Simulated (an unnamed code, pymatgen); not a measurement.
## Simulating diffraction from MgAl2Rh3

Wanted: positions, intensities and indices of the lines of MgAl2Rh3. A made-up structure: cell and coordinates come from a r2SCAN relaxation of a made-up starting structure.

Library: pymatgen 2026.9.24; kinematic powder X-ray diffraction, neutral independent atoms without anomalous dispersion, Lorentz-polarisation factor of an unpolarised beam without monochromator. For the neutron runs: kinematic powder neutron diffraction, constant wavelength, bound coherent scattering lengths of natural elements, Lorentz factor 1/(sin² θ cos θ), nuclear scattering alone.

## Run 1: Cu Kα1 X-rays, λ = 1.54056 Å

Contents of run.py:

```python
from pymatgen.analysis.diffraction.xrd import XRDCalculator
from pymatgen.core import Lattice, Structure

s = Structure.from_spacegroup(
    "P6/mmm", Lattice.hexagonal(5.51224, 3.70999),
    ["Rh", "Al", "Mg"],
    [[0, 0.5, 0.5],
     [2/3, 1/3, 0],
     [0, 0, 0]], tol=1e-3)
print(s.composition.formula, "|", len(s), "sites | density %.3f g/cm^3" % s.density)
calc = XRDCalculator(wavelength="CuKa1")
pat = calc.get_pattern(s, two_theta_range=(10, 120))
rows = sorted(zip(pat.y, pat.x, pat.d_hkls, pat.hkls), key=lambda r: -r[0])[:25]
print("the strongest lines\n     I   2theta       d  hkl")
for i, tt, d, hkls in rows:
    print("%6.1f %8.3f %7.4f  " % (i, tt, d) + " ".join("(" + " ".join(map(str, h["hkl"])) + ")x%d" % h["multiplicity"] for h in hkls))
```

```console
$ python run.py
```

```text
Mg1 Al2 Rh3 | 6 sites | density 6.582 g/cm^3
the strongest lines
     I   2theta       d  hkl
 100.0   45.130  2.0073  (2 0 -2 1)x12
  83.0   37.654  2.3869  (2 0 -2 0)x6
  59.3   18.571  4.7737  (1 0 -1 0)x6
  51.1   23.966  3.7100  (0 0 0 1)x2
  45.5   40.750  2.2124  (2 -1 -1 1)x12
  34.7   63.458  1.4647  (2 0 -2 2)x12
  32.3   30.491  2.9294  (1 0 -1 1)x12
  22.2   67.968  1.3781  (4 -2 -2 0)x6
  22.1   88.265  1.1062  (4 -2 -2 2)x12
  20.1   49.070  1.8550  (0 0 0 2)x2
  15.6   85.376  1.1361  (4 0 -4 1)x12
  14.3   89.096  1.0980  (2 0 -2 3)x12
  12.9   73.207  1.2918  (4 -2 -2 1)x12
  12.0  117.260  0.9022  (6 -2 -4 0)x12
  11.9   63.568  1.4624  (3 0 -3 1)x12
  11.8  100.255  1.0037  (4 0 -4 2)x12
  10.8   56.683  1.6226  (3 -1 -2 1)x24
   8.7   80.396  1.1934  (4 0 -4 0)x6
   8.1   50.544  1.8043  (3 -1 -2 0)x12
   7.8  100.355  1.0029  (5 -1 -4 1)x24
   7.2  113.629  0.9204  (4 -2 -2 3)x12
   7.0   52.910  1.7290  (1 0 -1 2)x12
   5.3   73.104  1.2934  (3 -1 -2 2)x24
   5.0   86.110  1.1283  (2 -1 -1 3)x12
   4.3   76.300  1.2470  (4 -1 -3 1)x24
```

Run time: 1.5 s on 4 threads of Arm Neoverse V1, with other jobs on the host, peak memory 0.16 GiB.

25 lines are printed; the strongest is 201 at 45.13° (d = 2.007 Å).

## Run 2: neutrons of λ = 1.1545 Å

File sample.cif:

```cif
data_sample
_cell_length_a 5.51224
_cell_length_b 5.51224
_cell_length_c 3.70999
_cell_angle_alpha 90.0000
_cell_angle_beta 90.0000
_cell_angle_gamma 120.0000
_space_group_name_H-M_alt 'P6/mmm'
_space_group_IT_number 191
loop_
_space_group_symop_operation_xyz
  'x,y,z'
  '-x,-y,-z'
  'x-y,x,z'
  '-x+y,-x,-z'
  '-y,x-y,z'
  'y,-x+y,-z'
  '-x,-y,z'
  'x,y,-z'
  '-x+y,-x,z'
  'x-y,x,-z'
  'y,-x+y,z'
  '-y,x-y,-z'
  '-y,-x,-z'
  'y,x,z'
  '-x,-x+y,-z'
  'x,x-y,z'
  '-x+y,y,-z'
  'x-y,-y,z'
  'y,x,-z'
  '-y,-x,z'
  'x,x-y,-z'
  '-x,-x+y,z'
  'x-y,-y,-z'
  '-x+y,y,z'
loop_
_atom_site_label
_atom_site_type_symbol
_atom_site_fract_x
_atom_site_fract_y
_atom_site_fract_z
_atom_site_occupancy
  Rh1 Rh 0.000000 0.500000 0.500000 1
  Al1 Al 0.666667 0.333333 0.000000 1
  Mg1 Mg 0.000000 0.000000 0.000000 1
```

Contents of run.py:

```python
from pymatgen.analysis.diffraction.neutron import NDCalculator
from pymatgen.core import Structure

s = Structure.from_file("sample.cif")
print(s.composition.formula, "|", len(s), "sites | density %.3f g/cm^3" % s.density)
calc = NDCalculator(wavelength=1.1545)
pat = calc.get_pattern(s, two_theta_range=(0, 80))
print("2theta      d       I   hkl x multiplicity")
for tt, d, i, hkls in zip(pat.x, pat.d_hkls, pat.y, pat.hkls):
    if i >= 2:
        print("%7.3f %7.4f %7.2f  " % (tt, d, i) + " ".join("(" + " ".join(map(str, h["hkl"])) + ")x%d" % h["multiplicity"] for h in hkls))
```

```console
$ python run.py
```

```text
Mg1 Al2 Rh3 | 6 sites | density 6.582 g/cm^3
2theta      d       I   hkl x multiplicity
 13.891  4.7737   10.74  (1 0 -1 0)x6
 17.902  3.7100    4.00  (0 0 0 1)x2
 22.730  2.9294   31.92  (1 0 -1 1)x12
 24.179  2.7561    9.50  (2 -1 -1 0)x6
 27.991  2.3869   67.26  (2 0 -2 0)x6
 30.249  2.2124  100.00  (2 -1 -1 1)x12
 33.425  2.0073   62.17  (2 0 -2 1)x12
 36.262  1.8550   32.32  (0 0 0 2)x2
 37.317  1.8043    3.22  (3 -1 -2 0)x12
 39.006  1.7290    2.97  (1 0 -1 2)x12
 41.680  1.6226   20.55  (3 -1 -2 1)x24
 42.540  1.5912    3.32  (3 0 -3 0)x6
 44.062  1.5389    6.25  (2 -1 -1 2)x12
 46.421  1.4647   53.48  (2 0 -2 2)x12
 46.498  1.4624   45.91  (3 0 -3 1)x12
 49.529  1.3781   56.00  (4 -2 -2 0)x6
 53.014  1.2934    3.50  (3 -1 -2 2)x24
 53.084  1.2918    3.22  (4 -2 -2 1)x12
 55.152  1.2470   12.79  (4 -1 -3 1)x24
 57.103  1.2078    4.06  (3 0 -3 2)x12
 57.657  1.1971    5.97  (1 0 -1 3)x12
 57.853  1.1934   18.64  (4 0 -4 0)x6
 61.074  1.1361   22.15  (4 0 -4 1)x12
 61.543  1.1283   29.22  (2 -1 -1 3)x12
 62.910  1.1062   76.82  (4 -2 -2 2)x12
 63.432  1.0980   20.95  (2 0 -2 3)x12
 64.777  1.0777    2.57  (4 -1 -3 2)x24
 66.675  1.0504    9.63  (5 -2 -3 1)x24
 67.302  1.0417    3.19  (5 -1 -4 0)x12
 68.929  1.0201    9.20  (3 -1 -2 3)x24
 70.220  1.0037   28.21  (4 0 -4 2)x12
 70.278  1.0029   48.52  (5 -1 -4 1)x24
 72.480  0.9765   23.31  (3 0 -3 3)x12
 75.482  0.9431    2.10  (5 -2 -3 2)x24
 76.979  0.9275    9.81  (0 0 0 4)x2
 77.263  0.9246    3.99  (5 0 -5 1)x12
 78.919  0.9083    5.23  (5 -1 -4 2)x24
 79.394  0.9038    7.74  (4 -1 -3 3)x24
 79.563  0.9022   24.27  (6 -2 -4 0)x12
```

Time and hardware: 1.6 s on 4 threads of Arm Neoverse V1, with other jobs on the host, peak memory 0.16 GiB.

39 lines are printed; the strongest is 111 at 30.25° (d = 2.212 Å).

**Reading.** The cell of run 1 is hexagonal, P6/mmm. In the true structure no condition holds for general hkl: the lattice is primitive. The space group sets no further condition on zones or rows. Absences alone leave P3, P-3, P312, P321, P3m1, P31m, P-31m, P-3m1, P6, P-6, P6/m, P622, P6mm, P-6m2, P-62m and P6/mmm; intensities must choose among them. pymatgen writes hexagonal indices with four numbers and prints one member of each family of equal d, which need not be the member that the centring allows; its multiplicities count absent members too.

[Logs are printed without paths, hosts, clocks, repeated set-up lines and the standing remarks that a program may print on its own settings, such as how far it seeks lower states.]

[A formula made up here can match a known compound.]
